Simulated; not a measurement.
# F-CC-F chair bilayer (AB) in a perpendicular field, part 3 of 4

What dipole does a perpendicular field induce in the F-CC-F chair bilayer (AB), and does the gap follow? A positive field points along +c.

Plane-wave DFT, PBE-D3(BJ), built-in PAW (the session's first sound run).

So far, gap on the k-mesh (eV): step 2 (relaxation) 3.09; step 5 (single point, field -0.1 V/Å) 2.92; step 6 (single point, field 0.2 V/Å) 2.69; step 7 (single point, field -0.2 V/Å) 2.69; step 8 (single point, field 0.35 V/Å) 2.32.

## 10. Same geometry, cutoff 420 eV, functional LDA

This step: plane-wave DFT, LDA, built-in PAW.

The geometry is kept and the functional is LDA; other changes against the main runs: SCF threshold 1.0e-10 → 1.0e-09 eV, k-mesh 24×24×1 → 12×12×1 and no dispersion term, which doesn't act on the electrons.

input.yaml

```yaml
crystal:
  lattice:
    - [2.5978529403, 0.0, 0.0]
    - [-1.2989264701, 2.2498066416, 0.0]
    - [0.0, 0.0, 27.1744836199]
  atoms:
    - { symbol: F, position: [0.6666666667, 0.3333333333, 0.3311930459] }
    - { symbol: C, position: [0.6666666667, 0.3333333333, 0.3816610032] }
    - { symbol: C, position: [0.3333333333, 0.6666666667, 0.399771972] }
    - { symbol: F, position: [0.3333333333, 0.6666666667, 0.4502288638] }
    - { symbol: F, position: [0.0, 0.0, 0.5497711362] }
    - { symbol: C, position: [0.0, 0.0, 0.600228028] }
    - { symbol: C, position: [0.6666666667, 0.3333333333, 0.6183389968] }
    - { symbol: F, position: [0.6666666667, 0.3333333333, 0.6688069541] }
kpoints:
  mp_grid: { grid: [12, 12, 1] }
hamiltonian:
  xc: lda
scf:
  occupations: { method: fermi_dirac, width: 0.02585 }
  convergence: { dr2_threshold: 1.0e-09 }
efield:
  axis: 3
  dipole_correction: true
  ramp_position: 0.97
  ramp_width: 0.06
  amplitude: 0.1
output:
  write_potential: true
  write_density: true
  volumetric_format: npy
```

Command:

```sh
dft run input.yaml --threads 4 --pin off --max-ram 6144MiB --backend cpu --events-out ev --progress --plain --runs-dir out
```

Numbers of over 12 decimals in the logs are rounded to 6 here.

Output:

```text
[...]
Crystal: 8 atoms, lattice volume = 158.826 Å³
Basis set: ecut = 420 eV, 3181 PW (Γ)
Bands: 30, of which v1, the nominal top of the filled ones, is band 22 counted from 1 (21 counted from 0)
Symmetry: 6 space group operations
k-points: 19 of 144 (time reversal used)
[...]
SCF iter   1: F=—  HF=-4144.380818 eV  |F-HF|=—  |Δ(HF+E_count)|=         —  Δρ=8.05e-2  dr2=4.47e0  ethr=3.10e-3  p=0.034 e·Å  D=3.85e-2 V/Å  ΔV_dip=-1.05 eV  dr2_dipole=5.26e-4  V_vac-E_F(+/−)=7.84/6.46 eV  ⟨swp⟩=7.5  Hψ=2852  notcnv=0
[...]
SCF iter  11: F=-4142.832449 eV  HF=-4142.832449 eV  |F-HF|=6.50e-10  |Δ(HF+E_count)|=  1.26e-10  Δρ=6.81e-7  dr2=7.45e-10  ethr=2.27e-12  p=0.022 e·Å  D=2.54e-2 V/Å  ΔV_dip=-0.69 eV  dr2_dipole=7.38e-12  V_vac-E_F(+/−)=7.40/5.66 eV  ⟨swp⟩=12.7  Hψ=2286  notcnv=0
SCF 1 converged in 11 iterations: F = -4142.832449 eV  dr2 = 7.45e-10
[...]
SCF converged after 11 iterations
Free energy (F): -4142.832449 eV
[...]
Internal energy: -4142.832449 eV  (E = F + TS)
E sigma→0 (E₀):  -4142.832449 eV
Fermi energy:    -1.158333 eV
Dipole field:    D = 0.025428 V/Å  (p = 0.022319 e·Å, saw-weighted, corrected)
Work function:   not extracted (applied field tilts the vacuum); planar V_es + V_field profile in the machine report
[...]
--- Band table (eV; the first three rows and the last of 19) ---
  k-point 0: bands = [... 18 lower, -2.7806, -2.7806, -2.5319, -2.5319, 0.1972, 0.5721, 4.5282, 4.5282, ... 4 higher]
  k-point 1: bands = [... 18 lower, -3.2353, -2.9866, -2.9461, -2.6973, 0.5711, 0.9459, 4.5864, 4.8442, ... 4 higher]
  k-point 2: bands = [... 18 lower, -4.2048, -3.9557, -3.3094, -3.0605, 1.2805, 1.6235, 4.7329, 5.0092, ... 4 higher]
  k-point 18: bands = [... 18 lower, -6.2378, -6.2064, -5.8166, -5.5694, 6.0335, 6.0508, 6.2710, 6.3096, ... 4 higher]
```

Elapsed: 13 s, on 4 threads of Arm Neoverse N1, shared host; peak memory 0.39 GiB; 25 s of CPU time.

This step gave:

| Item | Value |
| --- | --- |
| dipole along the normal | 0.02232 e·Å |

The dipole is 0.0223 e·Å.

## 11. Same geometry, cutoff 420 eV, functional LDA (run 2)

The same run in the opposite field.

input.yaml: that of step 10 with these lines changed.

```diff
@@ -26,3 +26,3 @@
   ramp_width: 0.06
-  amplitude: 0.1
+  amplitude: -0.1
 output:
```

Output:

```text
[...]
Crystal: 8 atoms, lattice volume = 158.826 Å³
Basis set: ecut = 420 eV, 3181 PW (Γ)
Bands: 30, of which v1, the nominal top of the filled ones, is band 22 counted from 1 (21 counted from 0)
Symmetry: 6 space group operations
k-points: 19 of 144 (time reversal used)
[...]
k-point 0: bands = [... 18 lower, -2.7806, -2.7806, -2.5319, -2.5319, 0.1972, 0.5721, 4.5282, 4.5282, ... 4 higher]
  k-point 1: bands = [... 18 lower, -3.2353, -2.9866, -2.9461, -2.6973, 0.5711, 0.9459, 4.5864, 4.8442, ... 4 higher]
  k-point 2: bands = [... 18 lower, -4.2049, -3.9557, -3.3094, -3.0605, 1.2805, 1.6235, 4.7329, 5.0092, ... 4 higher]
  k-point 18: bands = [... 18 lower, -6.2378, -6.2064, -5.8166, -5.5694, 6.0335, 6.0508, 6.2710, 6.3096, ... 4 higher]
[key lines of the parts left out:]
SCF converged after 11 iterations
Free energy (F): -4142.832449 eV
Fermi energy:    -1.158333 eV
Dipole field:    D = -0.025428 V/Å  (p = -0.022319 e·Å, saw-weighted, corrected)
```

Wall time 14 s (4 threads); peak memory 0.39 GiB; 26 s of CPU time.

The dipole is -0.0223 e·Å.

## 12. Response at this level

This step: plane-wave DFT, LDA, built-in PAW; response to a field along the normal, atoms held.

The two signs of the field give the slope at this level.

Numbers from this step:

| Quantity | Value |
| --- | --- |
| equivalent conductor thickness p/(ε₀AE) | 6.910 Å |

The induced dipole is that of a conductor 6.91 Å thick.

## 13. Same geometry, cutoff 420 eV, functional PBE

This step: plane-wave DFT, PBE, built-in PAW.

The geometry is kept and the functional is PBE; other changes against the main runs: SCF threshold 1.0e-10 → 1.0e-09 eV, k-mesh 24×24×1 → 12×12×1 and no dispersion term, which doesn't act on the electrons.

input.yaml: that of step 11 with these lines changed.

```diff
@@ -17,3 +17,3 @@
 hamiltonian:
-  xc: lda
+  xc: pbe
 scf:
@@ -26,3 +26,3 @@
   ramp_width: 0.06
-  amplitude: -0.1
+  amplitude: 0.1
 output:
```

Output:

```text
[...]
Crystal: 8 atoms, lattice volume = 158.826 Å³
Basis set: ecut = 420 eV, 3181 PW (Γ)
Bands: 30, of which v1, the nominal top of the filled ones, is band 22 counted from 1 (21 counted from 0)
Symmetry: 6 space group operations
k-points: 19 of 144 (time reversal used)
[...]
k-point 0: bands = [... 18 lower, -2.4666, -2.4666, -2.2164, -2.2164, 0.7014, 1.0720, 4.6355, 4.9379, ... 4 higher]
  k-point 1: bands = [... 18 lower, -2.9292, -2.6790, -2.6327, -2.3824, 1.0710, 1.4423, 4.8177, 5.0335, ... 4 higher]
  k-point 2: bands = [... 18 lower, -3.9034, -3.6528, -2.9972, -2.7467, 1.7703, 2.1117, 5.0865, 5.3868, ... 4 higher]
  k-point 18: bands = [... 18 lower, -5.8991, -5.8621, -5.4662, -5.2173, 6.4724, 6.4996, 6.7211, 6.7507, ... 4 higher]
[key lines of the parts left out:]
SCF converged after 11 iterations
Free energy (F): -4232.624574 eV
Fermi energy:    -0.748478 eV
Dipole field:    D = 0.025360 V/Å  (p = 0.022259 e·Å, saw-weighted, corrected)
```

Wall time 13 s (4 threads); peak memory 0.4 GiB; 25 s of CPU time.

The dipole is 0.0223 e·Å.

## 14. Same geometry, cutoff 420 eV, functional PBE (run 2)

The same run in the opposite field.

input.yaml: that of step 13 with these lines changed.

```diff
@@ -26,3 +26,3 @@
   ramp_width: 0.06
-  amplitude: 0.1
+  amplitude: -0.1
 output:
```

Output:

```text
[...]
Crystal: 8 atoms, lattice volume = 158.826 Å³
Basis set: ecut = 420 eV, 3181 PW (Γ)
Bands: 30, of which v1, the nominal top of the filled ones, is band 22 counted from 1 (21 counted from 0)
Symmetry: 6 space group operations
k-points: 19 of 144 (time reversal used)
[...]
k-point 0: bands = [... 18 lower, -2.4666, -2.4666, -2.2164, -2.2164, 0.7014, 1.0720, 4.6355, 4.9379, ... 4 higher]
  k-point 1: bands = [... 18 lower, -2.9292, -2.6790, -2.6327, -2.3824, 1.0710, 1.4423, 4.8177, 5.0335, ... 4 higher]
  k-point 2: bands = [... 18 lower, -3.9034, -3.6528, -2.9972, -2.7467, 1.7703, 2.1117, 5.0865, 5.3868, ... 4 higher]
  k-point 18: bands = [... 18 lower, -5.8991, -5.8621, -5.4662, -5.2173, 6.4724, 6.4996, 6.7211, 6.7507, ... 4 higher]
[key lines of the parts left out:]
SCF converged after 11 iterations
Free energy (F): -4232.624574 eV
Fermi energy:    -0.748480 eV
Dipole field:    D = -0.025360 V/Å  (p = -0.022259 e·Å, saw-weighted, corrected)
```

It took 13 s on 4 threads; peak memory 0.41 GiB; 25 s of CPU time.

The dipole is -0.0223 e·Å.

## 15. Response at this level

This step: plane-wave DFT, PBE, built-in PAW; response to a field along the normal, atoms held.

The induced dipole is that of a conductor 6.89 Å thick.

## 16. Same geometry, cutoff 500 eV, functional r2SCAN

This step: plane-wave DFT, r2SCAN, built-in PAW.

The geometry is kept and the functional is r2SCAN; other changes against the main runs: SCF threshold 1.0e-10 → 1.0e-09 eV, cutoff 420 → 500, k-mesh 24×24×1 → 12×12×1 and no dispersion term, which doesn't act on the electrons.

input.yaml: that of step 14 with these lines changed.

```diff
@@ -17,3 +17,3 @@
 hamiltonian:
-  xc: pbe
+  xc: r2scan
 scf:
@@ -26,3 +26,3 @@
   ramp_width: 0.06
-  amplitude: -0.1
+  amplitude: 0.1
 output:
```

Output:

```text
[...]
Crystal: 8 atoms, lattice volume = 158.826 Å³
Basis set: ecut = 500 eV, 4047 PW (Γ), exchange–correlation on 80×80×800 points (64 copies of the dense FFT grid, shifted against one another)
Bands: 30, of which v1, the nominal top of the filled ones, is band 22 counted from 1 (21 counted from 0)
Symmetry: 6 space group operations
k-points: 19 of 144 (time reversal used)
[...]
k-point 0: bands = [... 18 lower, -2.8026, -2.8026, -2.5484, -2.5484, 0.8198, 1.1923, 4.9031, 5.1323, ... 4 higher]
  k-point 1: bands = [... 18 lower, -3.3171, -3.0629, -2.9884, -2.7341, 1.2067, 1.5816, 5.0901, 5.2299, ... 4 higher]
  k-point 2: bands = [... 18 lower, -4.3821, -4.1275, -3.3967, -3.1423, 1.9248, 2.2705, 5.3271, 5.6181, ... 4 higher]
  k-point 18: bands = [... 18 lower, -6.5114, -6.4746, -6.0429, -5.7899, 6.8803, 6.9006, 7.1261, 7.1624, ... 4 higher]
[key lines of the parts left out:]
SCF converged after 12 iterations
Free energy (F): -4241.422079 eV
Fermi energy:    -0.855265 eV
Dipole field:    D = 0.025041 V/Å  (p = 0.021979 e·Å, saw-weighted, corrected)
```

It took 36 s on 4 threads; peak memory 0.68 GiB; 69 s of CPU time.

The dipole is 0.0220 e·Å.

## 17. Same geometry, cutoff 500 eV, functional r2SCAN (run 2)

The same run in the opposite field.

input.yaml: that of step 16 with these lines changed.

```diff
@@ -26,3 +26,3 @@
   ramp_width: 0.06
-  amplitude: 0.1
+  amplitude: -0.1
 output:
```

Output:

```text
[...]
Crystal: 8 atoms, lattice volume = 158.826 Å³
Basis set: ecut = 500 eV, 4047 PW (Γ), exchange–correlation on 80×80×800 points (64 copies of the dense FFT grid, shifted against one another)
Bands: 30, of which v1, the nominal top of the filled ones, is band 22 counted from 1 (21 counted from 0)
Symmetry: 6 space group operations
k-points: 19 of 144 (time reversal used)
[...]
k-point 0: bands = [... 18 lower, -2.8026, -2.8026, -2.5484, -2.5484, 0.8198, 1.1923, 4.9031, 5.1323, ... 4 higher]
  k-point 1: bands = [... 18 lower, -3.3171, -3.0629, -2.9884, -2.7341, 1.2067, 1.5816, 5.0901, 5.2299, ... 4 higher]
  k-point 2: bands = [... 18 lower, -4.3821, -4.1275, -3.3967, -3.1423, 1.9248, 2.2705, 5.3271, 5.6181, ... 4 higher]
  k-point 18: bands = [... 18 lower, -6.5114, -6.4746, -6.0429, -5.7899, 6.8803, 6.9006, 7.1261, 7.1624, ... 4 higher]
[key lines of the parts left out:]
SCF converged after 12 iterations
Free energy (F): -4241.422079 eV
Fermi energy:    -0.855265 eV
Dipole field:    D = -0.025041 V/Å  (p = -0.021979 e·Å, saw-weighted, corrected)
```

Wall time 34 s (4 threads); peak memory 0.68 GiB; 69 s of CPU time.

The dipole is -0.0220 e·Å.

## 18. Response at this level

This step: plane-wave DFT, r2SCAN, built-in PAW; response to a field along the normal, atoms held.

The induced dipole is that of a conductor 6.80 Å thick.

## 19. Same geometry, cutoff 420 eV, functional HSE06

This step: plane-wave DFT, HSE06, built-in PAW.

The geometry is kept and the functional is HSE06; other changes against the main runs: SCF threshold 1.0e-10 → 1.0e-09 eV, k-mesh 24×24×1 → 12×12×1 and no dispersion term, which doesn't act on the electrons.

input.yaml: that of step 17 with these lines changed.

```diff
@@ -17,3 +17,3 @@
 hamiltonian:
-  xc: r2scan
+  xc: hse06
 scf:
@@ -26,3 +26,3 @@
   ramp_width: 0.06
-  amplitude: -0.1
+  amplitude: 0.1
 output:
```

Output:

```text
[...]
Crystal: 8 atoms, lattice volume = 158.826 Å³
Basis set: ecut = 420 eV, 3181 PW (Γ)
Bands: 30, of which v1, the nominal top of the filled ones, is band 22 counted from 1 (21 counted from 0)
Symmetry: 6 space group operations
k-points: 19 of 144 (time reversal used)
[...]
k-point 1: bands = [... 18 lower, -4.1918, -3.9337, -3.8482, -3.5900, 1.6504, 2.0420, 4.9357, 5.6048, ... 1 higher]
  k-point 2: bands = [... 18 lower, -5.3506, -5.0921, -4.2973, -4.0389, 2.3891, 2.7490, 5.4835, 5.8357, ... 1 higher]
  k-point 18: bands = [... 18 lower, -7.6962, -7.6613, -7.2108, -6.9541, 7.5623, 7.5903, 7.8171, 7.8509, ... 1 higher]
  guard bands above this table: 3 of the run's 30 bands. The solve was not asked for them (output.publish_guard_bands: true or output.eigenvalues: true publishes all)
[key lines of the parts left out:]
Free energy (F): -4231.943909 eV
Fermi energy:    -1.054887 eV
Dipole field:    D = 0.024781 V/Å  (p = 0.021751 e·Å, saw-weighted, corrected)
```

It took 4 min on 4 threads; peak memory 3.8 GiB.

The dipole is 0.0218 e·Å.

## 20. Same geometry, cutoff 420 eV, functional HSE06 (run 2)

The same run in the opposite field.

input.yaml: that of step 19 with these lines changed.

```diff
@@ -26,3 +26,3 @@
   ramp_width: 0.06
-  amplitude: 0.1
+  amplitude: -0.1
 output:
```

Output:

```text
[...]
Crystal: 8 atoms, lattice volume = 158.826 Å³
Basis set: ecut = 420 eV, 3181 PW (Γ)
Bands: 30, of which v1, the nominal top of the filled ones, is band 22 counted from 1 (21 counted from 0)
Symmetry: 6 space group operations
k-points: 19 of 144 (time reversal used)
[...]
--- Band table (eV; the first three rows and the last of 19) ---
  k-point 0: bands = [... 18 lower, -3.6477, -3.6477, -3.3896, -3.3896, 1.2619, 1.6512, 4.7331, 5.4832, ... 1 higher]
  k-point 1: bands = [... 18 lower, -4.1918, -3.9337, -3.8482, -3.5901, 1.6504, 2.0420, 4.9357, 5.6049, ... 1 higher]
  k-point 2: bands = [... 18 lower, -5.3506, -5.0921, -4.2972, -4.0390, 2.3891, 2.7490, 5.4835, 5.8357, ... 1 higher]
  k-point 18: bands = [... 18 lower, -7.6963, -7.6613, -7.2108, -6.9541, 7.5623, 7.5904, 7.8171, 7.8509, ... 1 higher]
[...]
[key lines of the parts left out:]
Free energy (F): -4231.943909 eV
Fermi energy:    -1.054892 eV
Dipole field:    D = -0.024779 V/Å  (p = -0.021750 e·Å, saw-weighted, corrected)
```

Run time: 3.9 min. Hardware: 4 threads; peak memory 3.8 GiB.

The dipole is -0.0217 e·Å.

## 21. Side by side

Times are for 4 threads of Arm Neoverse N1, shared host. Results by setting:

```tsv
no.	functional	field	dipole along the normal (e·Å)	time	memory (GiB)
1	lda	0.1 V/Å	0.02232	13 s	0.39
2	lda	-0.1 V/Å	-0.02232	14 s	0.39
3	pbe	0.1 V/Å	0.02226	13 s	0.4
4	pbe	-0.1 V/Å	-0.02226	13 s	0.41
5	r2scan	0.1 V/Å	0.02198	36 s	0.68
6	r2scan	-0.1 V/Å	-0.02198	34 s	0.68
7	hse06	0.1 V/Å	0.02175	4 min	3.8
8	hse06	-0.1 V/Å	-0.02175	3.9 min	3.8
```

## 22. Response at this level

This step: plane-wave DFT, HSE06, built-in PAW; response to a field along the normal, atoms held.

The induced dipole is that of a conductor 6.73 Å thick.

[end of part 3 of 4]

[Logs are printed without paths, hosts, clocks, repeated set-up lines and the standing remarks that a program may print on its own settings, such as how far it seeks lower states.]

[Hosts, paths, dates, database ids (printed as entryN), source tags and the programs' standing remarks are cut or masked in the printed files.]

[Maps of the electrostatic potential energy from the program leave out the sawtooth potential of an applied field or a dipole correction, so their vacuum need not be flat; planar profiles and work functions include it.]
